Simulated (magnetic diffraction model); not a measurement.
## Solving a magnetic structure from powder neutron data: Ba2Tm2Ni4S11

Space group I4/mmm (no. 139), a = 6.5150 Å, c = 18.3370 Å.

| site | atom | x | y | z |
| --- | --- | --- | --- | --- |
| 4c | Tm | 0 | 1/2 | 0 |
| 4d | Ba | 1/2 | 0 | 1/4 |
| 4e | Ni | 0 | 0 | 0.1206 |
| 4e | Ni | 1/2 | 1/2 | 0.1246 |
| 2a | S | 0 | 0 | 0 |
| 4e | S | 1/2 | 1/2 | 0.2656 |
| 16m | S | 0.2601 | 0.7399 | 0.1012 |

The compound is invented for this exercise: a known structure type with other elements, its cell scaled to their sizes and not relaxed.

Only Tm and Ni are taken to order (form factors of Tm3+ and Ni3+); orders and moment sizes are assumed, and not adapted to the symmetry. Radiation: neutrons of λ = 1.8 Å, 8° to 50°; isotropic B of 0.16 Å² (Tm), 0.19 Å² (Ba), 0.25 Å² (Ni) and 0.32 Å² (S). The intensities are simulated: I ∝ L Σ (|F_N|² + |F_M⊥|²) for unpolarised neutrons, with F_M = 2.695 fm/μB × Σ f(s) S exp(2πi Q·r) exp(−B s²) at Q = H ± k (one set where k and −k are equivalent), only the part normal to Q counting and L = 1/(sin²θ cos θ). For collinear order S is the moment m, which repeats by lattice and centring translations R with the sign exp(−2πi k·R). Form factors are spin-only for 3d ions and dipole or tabulated for f ions, scattering lengths are Sears's of 1992, and absorption is left out. A label names one of the reflections at its angle. The strongest nuclear line in the range is 100, and lines under 0.2 are left out.

Above the ordering temperature:

```csv
2θ (°),index,I
11.27,(0 0 2),5.0
16.86,(1 0 1),0.7
22.53,(1 1 0),19.6
22.64,(0 0 4),11.2
23.30,(1 0 3),0.5
25.26,(1 1 2),1.4
32.08,(2 0 0),40.5
32.16,(1 1 4),100.0
32.71,(1 0 5),0.8
34.10,(2 0 2),0.5
34.25,(0 0 6),2.5
36.45,(2 1 1),1.2
39.62,(2 0 4),2.0
41.39,(1 1 6),1.8
46.00,(2 2 0),73.2
46.24,(0 0 8),25.1
47.52,(2 2 2),1.2
47.63,(2 0 6),3.8
49.33,(3 0 1),0.7
```

Below it (cell unchanged):

```tsv
2θ (°)	I
11.27	5.0
16.86	71.9
22.53	19.6
22.64	11.2
23.30	19.6
25.26	1.4
32.08	40.5
32.16	100.0
32.71	5.5
34.10	0.5
34.25	2.5
36.45	31.2
39.62	2.0
40.02	20.6
41.39	1.8
43.47	1.6
46.00	73.2
46.24	25.1
46.47	11.0
47.52	1.2
47.63	3.8
49.33	8.3
```

**Question.** Find the propagation vector, then choose among these models:
A. collinear moments along [001], 5.1 μB on Tm and 0.79 μB on Ni; signs + at (0, 1/2, 0), + at (1/2, 0, 0), + at (0, 0, 0.1206), + at (1/2, 1/2, 0.1246), + at (1/2, 1/2, 0.3794), + at (0, 0, 0.3754)
B. collinear moments along [110], 5.1 μB on Tm and 0.79 μB on Ni; signs + at (0, 1/2, 0), + at (1/2, 0, 0), + at (0, 0, 0.1206), + at (1/2, 1/2, 0.1246), + at (1/2, 1/2, 0.3794), + at (0, 0, 0.3754)
C. collinear moments along [001], 5.1 μB on Tm and 0.79 μB on Ni; signs + at (0, 1/2, 0), − at (1/2, 0, 0), − at (0, 0, 0.1206), + at (1/2, 1/2, 0.1246), + at (1/2, 1/2, 0.3794), − at (0, 0, 0.3754)
D. collinear moments along [110], 5.1 μB on Tm and 0.79 μB on Ni; signs + at (0, 1/2, 0), − at (1/2, 0, 0), − at (0, 0, 0.1206), + at (1/2, 1/2, 0.1246), + at (1/2, 1/2, 0.3794), − at (0, 0, 0.3754)

No line moves, and magnetic intensity falls on nuclear lines such as the one at 16.86°, so the magnetic cell equals the chemical primitive cell: k = 0.

Magnetic intensity, observed (below minus above) and for each model:

| 2θ (°) | index | observed | A | B | C | D |
| --- | --- | --- | --- | --- | --- | --- |
| 11.27 | (0 0 2) | <0.2 | <0.2 | 44.5 | <0.2 | <0.2 |
| 16.86 | (1 0 1) | 71.1 | <0.2 | <0.2 | 71.1 | 44.5 |
| 23.30 | (1 0 3) | 19.2 | <0.2 | <0.2 | 19.2 | 31.4 |
| 25.26 | (1 1 2) | <0.2 | 25.8 | 19.4 | <0.2 | <0.2 |
| 32.16 | (1 1 4) | <0.2 | 16.2 | 24.5 | <0.2 | <0.2 |
| 32.71 | (1 0 5) | 4.7 | <0.2 | <0.2 | 4.7 | 17.2 |
| 36.45 | (2 1 1) | 30.1 | <0.2 | <0.2 | 30.1 | 15.8 |
| 40.02 | (2 1 3) | 20.4 | <0.2 | <0.2 | 20.4 | 14.9 |

Model C matches.

The absence at (0 0 2) is telling: the sublattices cancel there.

The structure used: k = (0 0 0), collinear moments along [001], 5.1 μB on Tm and 0.79 μB on Ni; signs + at (0, 1/2, 0), − at (1/2, 0, 0), − at (0, 0, 0.1206), + at (1/2, 1/2, 0.1246), + at (1/2, 1/2, 0.3794), − at (0, 0, 0.3754).

[Logs are printed without paths, hosts, clocks, repeated set-up lines and the standing remarks that a program may print on its own settings, such as how far it seeks lower states.]
